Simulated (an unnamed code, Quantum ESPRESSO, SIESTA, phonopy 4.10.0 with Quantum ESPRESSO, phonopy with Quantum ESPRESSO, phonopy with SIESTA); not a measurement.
# Li3SI (Pm-3m): converging finite-displacement phonons

Aim: how the phonons of Li3SI (Pm-3m) from displaced cells move with one setting.

Main program and level: Quantum ESPRESSO 7.5; DFT PBEsol, plane waves, GBRV ultrasoft pseudopotentials (first level).

The structure was built from a prototype and need not be the compound's stable phase.

### 1. The starting structure

It takes space group Pm-3m (No. 221, cubic). Conventional cell: a = 4.940 Å, b = 4.940 Å, c = 4.940 Å, α = 90.00°, β = 90.00°, γ = 90.00°. Nearest to I lie 12 Li at 3.49 Å. Nearest to S lie 6 Li at 2.47 Å. Li has 2 S at 2.47 Å and 8 Li at 3.49 Å and 4 I at 3.49 Å nearest. Farther neighbours and most contacts between anions are not listed.

Coordinates:

```cif
data_structure
_symmetry_space_group_name_H-M 'P 1'
_symmetry_Int_Tables_number 1
_cell_length_a 4.9400
_cell_length_b 4.9400
_cell_length_c 4.9400
_cell_angle_alpha 90.000
_cell_angle_beta 90.000
_cell_angle_gamma 90.000
_cell_volume 120.55
loop_
_atom_site_label
_atom_site_type_symbol
_atom_site_fract_x
_atom_site_fract_y
_atom_site_fract_z
_atom_site_occupancy
I1 I 0.00000 0.00000 0.00000 1
S2 S 0.50000 0.50000 0.50000 1
Li3 Li 0.50000 0.50000 0.00000 1
Li4 Li 0.50000 0.00000 0.50000 1
Li5 Li 0.00000 0.50000 0.50000 1
```

### 2. A probe with smearing

A cheap run with smearing and empty bands tells whether the crystal has a gap, which sets the smearing width and the k meshes later on.

This step: DFT PBEsol, scalar-relativistic, plane waves, PAW; PAW set soft_1 (unnamed code).

input.yaml reads:

```yaml
crystal:
  lattice:
    - [4.94, 0.0, 0.0]
    - [0.0, 4.94, 0.0]
    - [0.0, 0.0, 4.94]
  atoms:
    - { symbol: I, position: [0.0, 0.0, 0.0] }
    - { symbol: S, position: [0.5, 0.5, 0.5] }
    - { symbol: Li, position: [0.5, 0.5, 0.0] }
    - { symbol: Li, position: [0.5, 0.0, 0.5] }
    - { symbol: Li, position: [0.0, 0.5, 0.5] }
kpoints:
  mp_grid: { grid: [4, 4, 4] }
hamiltonian:
  xc: pbesol
  pseudopotentials: { kind: paw, paw: { folder: soft_1 }, xc_functional: pbe }
scf:
  occupations: { method: gaussian, width: 0.1 }
output:
  forces: true
  stress: true
  eigenvalues: true
```

The run is started by

```bash
> dft run input.yaml --threads 4 --pin off --max-ram 9216MiB --backend cpu --events-out ev --progress --plain --runs-dir out
```

Numbers of over 12 decimals in the logs are rounded to 6 here.

The program printed:

```text
Engine: dft, aarch64-unknown-linux-gnu
Pseudopotentials: kind: paw
Pseudopotential: I, paw, valence charge 17, recommended cutoff 420 eV (normal), soft_1/I.paw
Pseudopotential: S, paw, valence charge 6, recommended cutoff 420 eV (normal), soft_1/S.paw
Pseudopotential: Li, paw, valence charge 3, recommended cutoff 420 eV (normal), soft_1/Li.paw
Functional definition: PBEsol
  exchange = pbesol_x
  correlation = pbesol_c
Crystal: 5 atoms, lattice volume = 120.554 Å³
Basis set: ecut = 420 eV, 2373 PW (Γ), exchange–correlation on 72×72×72 points (8 copies of the dense FFT grid, shifted against one another)
Bands: 21, of which v1, the nominal top of the filled ones, is band 16 counted from 1 (15 counted from 0)
Symmetry: 48 space group operations
Space group: Pm-3m (ITA 221), of the structure as read, at distance tolerance 4.9e-5 Å
k-points: 10 of 64
[...]
Σ components = -8932.251849   (vs F -8932.251849, Δ=0.00e0)
--- Forces (eV/Å), atoms counted from 1 ---
  atom   1  I     -0.00000000     0.00000000    -0.00000000
  atom   2  S      0.00000000    -0.00000000     0.00000000
  atom   3  Li     0.00000000     0.00000000    -0.00000000
  atom   4  Li     0.00000000    -0.00000000     0.00000000
  atom   5  Li     0.00000000     0.00000000     0.00000000
  max |Σ_I F_I| component: 3.33e-29 eV/Å
--- Stress (GPa, compression-positive) ---
       -3.396429       0.000000       0.000000
        0.000000      -3.396429       0.000000
        0.000000       0.000000      -3.396429
  P = ⅓ Tr σ = -3.3964 GPa (-33.964 kbar)
--- Band table (eV; the first three rows and the last of 10) ---
  k-point 0: bands = [... 12 lower, 0.2222, 1.7809, 1.7809, 1.7809, 5.1375, 6.6617, 6.6617, 10.1501]
  k-point 1: bands = [... 12 lower, 0.4376, 1.2201, 1.5519, 1.5519, 6.0627, 6.7878, 7.5806, 8.8794]
  k-point 2: bands = [... 12 lower, 0.9598, 0.9598, 1.0095, 1.0095, 6.9521, 7.1773, 8.4496, 8.7990]
  k-point 9: bands = [... 12 lower, 0.1778, 0.9721, 0.9721, 0.9721, 8.1925, 8.1925, 8.1925, 8.6951]
[key lines of the parts left out:]
SCF converged after 8 iterations
Free energy (F): -8932.251849 eV
Fermi energy:    3.558326 eV
```

Elapsed: 2.1 s, on 4 threads of Arm Neoverse V1, shared host; peak memory 0.36 GiB.

Worked out from the results:

| Item | Value |
| --- | --- |
| pressure | -3.396 GPa |
| gap on the k-mesh | 3.164 eV |
| volume per atom | 24.11 Å³ |

A gap of 3.2 eV opens on this mesh, so the crystal is taken as an insulator; the start stands at -3.4 GPa.

### 3. The level's own cell, Quantum ESPRESSO PBEsol

A level has its own equilibrium cell, which is sought here; levels that aren't relaxed below take the first one's cell. Plane waves with GBRV ultrasoft potentials: the basis doesn't move with the atoms and converges with the cutoff.

This step: DFT PBEsol, plane waves, GBRV ultrasoft pseudopotentials (Quantum ESPRESSO 7.5).

relax.py reads:

```python
import os
import numpy as np
from ase.io import read, write
from ase.calculators.espresso import Espresso, EspressoProfile
from ase.constraints import FixSymmetry
from ase.optimize import BFGS
from ase.filters import FrechetCellFilter

def calculator(label):
    return Espresso(profile=EspressoProfile(command='mpirun -n 4 pw.x -nk 4', pseudo_dir=os.path.abspath('pseudo')), directory=label,
                    pseudopotentials={'I': 'I.upf', 'S': 'S.upf', 'Li': 'Li.upf'}, kpts=(4, 4, 4),
                    input_data=dict(ecutwfc=61.0, ecutrho=366.0, occupations='smearing', smearing='gaussian', degauss=0.002, conv_thr=1e-10,
                                    mixing_beta=0.7, electron_maxstep=200, tprnfor=True, tstress=True, disk_io='none'))

atoms = read('POSCAR')
atoms.set_constraint(FixSymmetry(atoms, symprec=1e-3))
atoms.calc = calculator('relax')
opt = BFGS(FrechetCellFilter(atoms), trajectory='relax.traj')
if not opt.run(fmax=0.002, steps=80):
    raise RuntimeError('relaxation not converged')
print('cell', atoms.cell.cellpar().round(4), 'volume per atom', round(atoms.get_volume() / len(atoms), 4))
```

POSCAR reads:

```
I  S  Li
 1.0000000000000000
     4.9400000000000004    0.0000000000000000    0.0000000000000000
     0.0000000000000000    4.9400000000000004    0.0000000000000000
     0.0000000000000000    0.0000000000000000    4.9400000000000004
 I   S   Li 
   1   1   3
Direct
  0.0000000000000000  0.0000000000000000  0.0000000000000000
  0.5000000000000000  0.5000000000000000  0.5000000000000000
  0.5000000000000000  0.5000000000000000  0.0000000000000000
  0.5000000000000000  0.0000000000000000  0.5000000000000000
  0.0000000000000000  0.5000000000000000  0.5000000000000000
```

The run is started by

```bash
> python relax.py
```

The program printed:

```text
[clock times left out]
Step          Energy          fmax
BFGS:    0    -1805.316810        0.512350
BFGS:    1    -1805.327933        0.500848
BFGS:    2    -1805.524311        0.137756
BFGS:    3    -1805.537263        0.026560
BFGS:    4    -1805.537732        0.001073
cell [ 4.6794  4.6794  4.6794 90.     90.     90.    ] volume per atom 20.4933
```

The steps of the relaxation:

```csv
step,energy less that of the first step (eV),volume (Å³)
1,0.0000,120.55
2,-0.0111,120.03
3,-0.2075,106.45
4,-0.2205,101.72
5,-0.2209,102.47
```

```csv
"conventional cell, symmetrised",before,after,change
a (Å),4.940,4.679,-5.3 %
b (Å),4.940,4.679,-5.3 %
c (Å),4.940,4.679,-5.3 %
volume (Å³/atom),24.11,20.49,-15.0 %
```

The relaxed structure:

```
CELL_PARAMETERS angstrom
4.67944 0.00000 0.00000
0.00000 4.67944 0.00000
0.00000 0.00000 4.67944
ATOMIC_POSITIONS crystal
I 0.00000 0.00000 0.00000
S 0.50000 0.50000 0.50000
Li 0.50000 0.50000 0.00000
Li 0.50000 0.00000 0.50000
Li 0.00000 0.50000 0.50000
```

Numbers from this step:

```
volume per atom : 20.49 Å³
```

The cutoff is raised for this step, since the stress converges more slowly than the forces and a low one would shrink the cell.

### 4. Displaced cells, Quantum ESPRESSO PBEsol (own cell)

At the zone centre all cells move alike, so single atoms of the unit cell are moved, by 0.02 Å along the few directions that symmetry leaves unlike. A plane-wave run of another program serves as the yardstick of the series.

forces.py reads:

```python
import os
import numpy as np
from ase.io import read, write
from ase.calculators.espresso import Espresso, EspressoProfile
from glob import glob

def calculator(label):
    return Espresso(profile=EspressoProfile(command='mpirun -n 4 pw.x -nk 4', pseudo_dir=os.path.abspath('pseudo')), directory=label,
                    pseudopotentials={'I': 'I.upf', 'S': 'S.upf', 'Li': 'Li.upf'}, kpts=(4, 4, 4),
                    input_data=dict(ecutwfc=45.0, ecutrho=270.0, occupations='smearing', smearing='gaussian', degauss=0.002, conv_thr=1e-10,
                                    mixing_beta=0.7, electron_maxstep=200, tprnfor=True, tstress=False, disk_io='none'))

forces = []
for name in sorted(glob('POSCAR-*')):
    atoms = read(name, format='vasp')
    atoms.calc = calculator(name.replace('POSCAR', 'disp'))
    forces.append(atoms.get_forces())
    print(name, 'energy', round(atoms.get_potential_energy(), 6), 'eV  largest force', round(float(abs(forces[-1]).max()), 5), 'eV/A', flush=True)
np.save('forces.npy', np.array(forces))
```

POSCAR reads:

```
I  S  Li
 1.0000000000000000
     4.6794409999999997    0.0000000000000000    0.0000000000000000
     0.0000000000000000    4.6794409999999997    0.0000000000000000
     0.0000000000000000    0.0000000000000000    4.6794409999999997
 I   S   Li 
   1   1   3
Direct
  0.0000000000000000  0.0000000000000000  0.0000000000000000
  0.4999999999999999  0.4999999999999999  0.4999999999999999
  0.4999999999999999  0.4999999999999999  0.0000000000000000
  0.4999999999999999  0.0000000000000000  0.4999999999999999
  0.0000000000000000  0.4999999999999999  0.4999999999999999
```

displace.py reads:

```python
import phonopy
from phonopy.interface.calculator import read_crystal_structure, write_supercells_with_displacements

cell, info = read_crystal_structure('POSCAR', interface_mode='vasp')
ph = phonopy.Phonopy(cell, supercell_matrix=[1, 1, 1], primitive_matrix='P')
ph.generate_displacements(distance=0.02)
write_supercells_with_displacements('vasp', ph.supercell, ph.supercells_with_displacements)
ph.save('phonopy_disp.yaml')
print(len(ph.supercells_with_displacements), 'displaced supercells of', len(ph.supercell), 'atoms')
```

The run is started by

```bash
> python displace.py
> python forces.py
```

The program printed:

```text
POSCAR-001 energy -1805.536875 eV  largest force 0.02559 eV/A
POSCAR-002 energy -1805.535839 eV  largest force 0.12256 eV/A
POSCAR-003 energy -1805.536522 eV  largest force 0.07577 eV/A
```

The largest force components lie between 0.026 and 0.12 eV/Å. The forces are taken at 45 Ry, well under the cutoff of the relaxation, so they carry a larger basis error.

### 5. Force constants by phonopy, Quantum ESPRESSO PBEsol (own cell)

Forces over shifts give the constants, symmetry fills in the rest, and the drift of the forces is removed so that the acoustic modes vanish at Γ.

phonons.py reads:

```python
import numpy as np
import phonopy

ph = phonopy.load('phonopy_disp.yaml', produce_fc=False, is_nac=False)
f = np.load('forces.npy')
ph.forces = f - f.mean(axis=1, keepdims=True)
ph.produce_force_constants()
ph.symmetrize_force_constants()
ph.run_qpoints([[0, 0, 0]])
print('THz', np.round(ph.qpoints.frequencies[0], 3))
ph.set_irreps([0, 0, 0], degeneracy_tolerance=0.05)
ph.show_irreps()
```

The run is started by

```bash
> python phonons.py
```

The program printed:

```text
THz [-0.604 -0.604 -0.604 -0.     0.     0.     0.458  0.458  0.458  4.151
  4.151  4.151 14.963 14.963 14.963]

-------------------------------
  Irreducible representations
-------------------------------
q-point: [0. 0. 0.]
Point group: m-3m
Point group at q-point: m-3m

Original rotation matrices:

     1         2         3         4         5         6
 --------  --------  --------  --------  --------  --------
  1  0  0  -1  0  0   0 -1  0   0  1  0  -1  0  0   1  0  0
  0  1  0   0 -1  0   1  0  0  -1  0  0   0 -1  0   0  1  0
  0  0  1   0  0 -1   0  0  1   0  0 -1   0  0  1   0  0 -1

     7         8         9        10        11        12
 --------  --------  --------  --------  --------  --------
  0  1  0   0 -1  0   1  0  0  -1  0  0   0 -1  0   0  1  0
 -1  0  0   1  0  0   0 -1  0   0  1  0  -1  0  0   1  0  0
  0  0  1   0  0 -1   0  0 -1   0  0  1   0  0 -1   0  0  1

    13        14        15        16        17        18
 --------  --------  --------  --------  --------  --------
 -1  0  0   1  0  0   0  1  0   0 -1  0   0  0  1   0  0 -1
  0  1  0   0 -1  0   1  0  0  -1  0  0   1  0  0  -1  0  0
  0  0 -1   0  0  1   0  0 -1   0  0  1   0  1  0   0 -1  0

    19        20        21        22        23        24
 --------  --------  --------  --------  --------  --------
  0  0  1   0  0 -1   0  0  1   0  0 -1   0  0  1   0  0 -1
  0 -1  0   0  1  0  -1  0  0   1  0  0   0  1  0   0 -1  0
  1  0  0  -1  0  0   0 -1  0   0  1  0  -1  0  0   1  0  0

    25        26        27        28        29        30
 --------  --------  --------  --------  --------  --------
  0  0 -1   0  0  1   0  0 -1   0  0  1   0  0 -1   0  0  1
  1  0  0  -1  0  0   0 -1  0   0  1  0  -1  0  0   1  0  0
  0 -1  0   0  1  0  -1  0  0   1  0  0   0  1  0   0 -1  0

    31        32        33        34        35        36
 --------  --------  --------  --------  --------  --------
  0  0 -1   0  0  1   0  1  0   0 -1  0   1  0  0  -1  0  0
[...]
37        38        39        40        41        42
 --------  --------  --------  --------  --------  --------
[...]
43        44        45        46        47        48
 --------  --------  --------  --------  --------  --------
[...]
Transformation matrix:

 1.000  0.000  0.000
 0.000  1.000  0.000
 0.000  0.000  1.000

Rotation matrices after transformation matrix:

     E         i        C4        S4       C4^2       sgh
 --------  --------  --------  --------  --------  --------
[...]
C4        S4       C4^2       sgh       C2        sgd
 --------  --------  --------  --------  --------  --------
[...]
C4^2       sgh       C2        sgd       C3        S6
 --------  --------  --------  --------  --------  --------
[...]
C2        sgd       C3        S6        C4        S4
 --------  --------  --------  --------  --------  --------
[...]
C3        S6        C2        sgd       C3        S6
 --------  --------  --------  --------  --------  --------
[...]
C4        S4        C3        S6        C4        S4
 --------  --------  --------  --------  --------  --------
[...]
0  1  0   0 -1  0   0  0  1   0  0 -1   0  0  1   0  0 -1
  1  0  0  -1  0  0   1  0  0  -1  0  0   0 -1  0   0  1  0

    C3        S6        C2        sgd       C3        S6
 --------  --------  --------  --------  --------  --------
  0 -1  0   0  1  0  -1  0  0   1  0  0   0 -1  0   0  1  0
  0  0  1   0  0 -1   0  0  1   0  0 -1   0  0 -1   0  0  1
 -1  0  0   1  0  0   0  1  0   0 -1  0   1  0  0  -1  0  0

    C2        sgd       C3        S6        C4        S4
 --------  --------  --------  --------  --------  --------
 -1  0  0   1  0  0   0  1  0   0 -1  0   1  0  0  -1  0  0
  0  0 -1   0  0  1   0  0 -1   0  0  1   0  0 -1   0  0  1
  0 -1  0   0  1  0  -1  0  0   1  0  0   0  1  0   0 -1  0

Character table:

  1 (  -0.604): T1u
    ( 3,   0.0) ( 3, 180.0) ( 1,   0.0) ( 1, 180.0) ( 1, 180.0) ( 1,   0.0)
    ( 1,   0.0) ( 1, 180.0) ( 1, 180.0) ( 1,   0.0) ( 1, 180.0) ( 1,   0.0)
    ( 1, 180.0) ( 1,   0.0) ( 1, 180.0) ( 1,   0.0) ( 0,   0.0) ( 0,   0.0)
    ( 1, 180.0) ( 1,   0.0) ( 0,   0.0) ( 0,   0.0) ( 1,   0.0) ( 1, 180.0)
    ( 0,   0.0) ( 0,   0.0) ( 1, 180.0) ( 1,   0.0) ( 0,   0.0) ( 0,   0.0)
    ( 1,   0.0) ( 1, 180.0) ( 0,   0.0) ( 0,   0.0) ( 1,   0.0) ( 1, 180.0)
    ( 0,   0.0) ( 0,   0.0) ( 1, 180.0) ( 1,   0.0) ( 0,   0.0) ( 0,   0.0)
    ( 1, 180.0) ( 1,   0.0) ( 0,   0.0) ( 0,   0.0) ( 1,   0.0) ( 1, 180.0)

  4 (   0.000): T1u
    ( 3,   0.0) ( 3, 180.0) ( 1,   0.0) ( 1, 180.0) ( 1, 180.0) ( 1,   0.0)
    ( 1,   0.0) ( 1, 180.0) ( 1, 180.0) ( 1,   0.0) ( 1, 180.0) ( 1,   0.0)
    ( 1, 180.0) ( 1,   0.0) ( 1, 180.0) ( 1,   0.0) ( 0,   0.0) ( 0,   0.0)
    ( 1, 180.0) ( 1,   0.0) ( 0,   0.0) ( 0,   0.0) ( 1,   0.0) ( 1, 180.0)
    ( 0,   0.0) ( 0,   0.0) ( 1, 180.0) ( 1,   0.0) ( 0,   0.0) ( 0,   0.0)
    ( 1,   0.0) ( 1, 180.0) ( 0,   0.0) ( 0,   0.0) ( 1,   0.0) ( 1, 180.0)
    ( 0,   0.0) ( 0,   0.0) ( 1, 180.0) ( 1,   0.0) ( 0,   0.0) ( 0,   0.0)
    ( 1, 180.0) ( 1,   0.0) ( 0,   0.0) ( 0,   0.0) ( 1,   0.0) ( 1, 180.0)

  7 (   0.458): T2u
[...]
10 (   4.151): T1u
[...]
13 (  14.963): T1u
    ( 3,   0.0) ( 3, 180.0) ( 1,   0.0) ( 1, 180.0) ( 1, 180.0) ( 1,   0.0)
    ( 1,   0.0) ( 1, 180.0) ( 1, 180.0) ( 1,   0.0) ( 1, 180.0) ( 1,   0.0)
    ( 1, 180.0) ( 1,   0.0) ( 1, 180.0) ( 1,   0.0) ( 0,   0.0) ( 0,   0.0)
    ( 1, 180.0) ( 1,   0.0) ( 0,   0.0) ( 0,   0.0) ( 1,   0.0) ( 1, 180.0)
    ( 0,   0.0) ( 0,   0.0) ( 1, 180.0) ( 1,   0.0) ( 0,   0.0) ( 0,   0.0)
    ( 1,   0.0) ( 1, 180.0) ( 0,   0.0) ( 0,   0.0) ( 1,   0.0) ( 1, 180.0)
    ( 0,   0.0) ( 0,   0.0) ( 1, 180.0) ( 1,   0.0) ( 0,   0.0) ( 0,   0.0)
    ( 1, 180.0) ( 1,   0.0) ( 0,   0.0) ( 0,   0.0) ( 1,   0.0) ( 1, 180.0)
```

Worked out from the results:

| Property | Result |
| --- | --- |
| highest optical zone-centre mode (no LO-TO term) | 499.1 cm⁻¹ |
| lowest optical zone-centre mode | -20.16 cm⁻¹ |

No LO-TO term; unit eigenvectors of the mass-weighted matrix. The modes at Γ (shares of kinetic energy by element, %) (negative means imaginary):

```csv
mode,frequency (cm⁻¹),symmetry,I %,S %,Li %
1,-20.2,T1u,19,5,76
2,-20.2,T1u,19,5,76
3,-20.2,T1u,19,5,76
4,0.0,T1u,71,18,12
5,0.0,T1u,71,18,12
6,0.0,T1u,71,18,12
7,15.3,T2u,0,0,100
8,15.3,T2u,0,0,100
9,15.3,T2u,0,0,100
10,138.4,T1u,11,61,28
11,138.4,T1u,11,61,28
12,138.4,T1u,11,61,28
13,499.1,T1u,0,16,84
14,499.1,T1u,0,16,84
15,499.1,T1u,0,16,84
```

Displacements in mode 2 (-20.2 cm⁻¹), the largest set to 1:
```
I1  -0.02  0.01 -0.17
S2   0.02 -0.01  0.17
Li3  0.13 -0.06  0.25
Li4  0.13 -0.02  1.00
Li5  0.03 -0.06  1.00
```

Displacements in mode 9 (15.3 cm⁻¹), the largest set to 1:
```
I1   0.00  0.00  0.00
S2   0.00  0.00  0.00
Li3  0.03 -0.10  0.00
Li4 -0.03  0.00 -1.00
Li5  0.00  0.10  1.00
```

The lowest optical mode at Γ is imaginary, 20i cm⁻¹.

### 6. Forces on displaced atoms, energy shift 0.001 Ry

The energy shift sets how far the orbitals reach: a small one means longer, softer and dearer orbitals. Strictly confined atomic orbitals (TZP) keep the basis small; forces then carry an error of the basis and a ripple from the real-space grid.

This step: DFT PBEsol, numerical atomic orbitals (TZP), PseudoDojo norm-conserving pseudopotentials converted to PSML (SIESTA 5.4.2).

forces.py reads:

```python
import os
import numpy as np
from ase.io import read, write
from ase.units import Rydberg
from ase.calculators.siesta import Siesta
from ase.calculators.siesta.parameters import Species
from glob import glob

def calculator(label):
    return Siesta(label='siesta', directory=label, command='mpirun -n 4 siesta < PREFIX.fdf > PREFIX.out', xc='PBEsol', basis_set='TZP',
                  energy_shift=0.001 * Rydberg, mesh_cutoff=800 * Rydberg, spin='non-polarized', pseudo_path=os.path.abspath('pseudo'), symlink_pseudos=True,
                  species=[Species(symbol=e, basis_set='TZP', pseudopotential=e + '.psml') for e in ['I', 'S', 'Li']],
                  fdf_arguments={'kgrid.MonkhorstPack': ['4 0 0 0.0', '0 4 0 0.0', '0 0 4 0.0'], 'SCF.DM.Tolerance': 1e-6, 'MaxSCFIterations': 200, 'SCF.MustConverge': True,
                                 'ElectronicTemperature': '0.01 eV', 'SCF.Mixer.Weight': 0.2, 'SCF.Mixer.History': 8, 'Diag.ParallelOverK': True, 'PAO.Polarization.NonPerturbative': True,
                                 'Grid.CellSampling': ['0.5 0.5 0.0', '0.5 0.0 0.5', '0.0 0.5 0.5']})

forces = []
for name in sorted(glob('POSCAR-*')):
    atoms = read(name, format='vasp')
    atoms.calc = calculator(name.replace('POSCAR', 'disp'))
    forces.append(atoms.get_forces())
    print(name, 'energy', round(atoms.get_potential_energy(), 6), 'eV  largest force', round(float(abs(forces[-1]).max()), 5), 'eV/A', flush=True)
np.save('forces.npy', np.array(forces))
```

POSCAR is that of step 4.

displace.py is that of step 4.

The run is started by

```bash
> python displace.py
> python forces.py
```

The program printed:

```text
POSCAR-001 energy -1242.149492 eV  largest force 0.02711 eV/A
POSCAR-002 energy -1242.148428 eV  largest force 0.13217 eV/A
POSCAR-003 energy -1242.149141 eV  largest force 0.08193 eV/A
```

The largest force components lie between 0.027 and 0.13 eV/Å.

[end of part 1 of 3]

[Host names and launcher messages were left out of these logs when they were recorded.]

[Logs are printed without paths, hosts, clocks, repeated set-up lines and the standing remarks that a program may print on its own settings, such as how far it seeks lower states.]

[Hosts, paths, dates, database ids (printed as entryN), source tags and the programs' standing remarks are cut or masked in the printed files.]
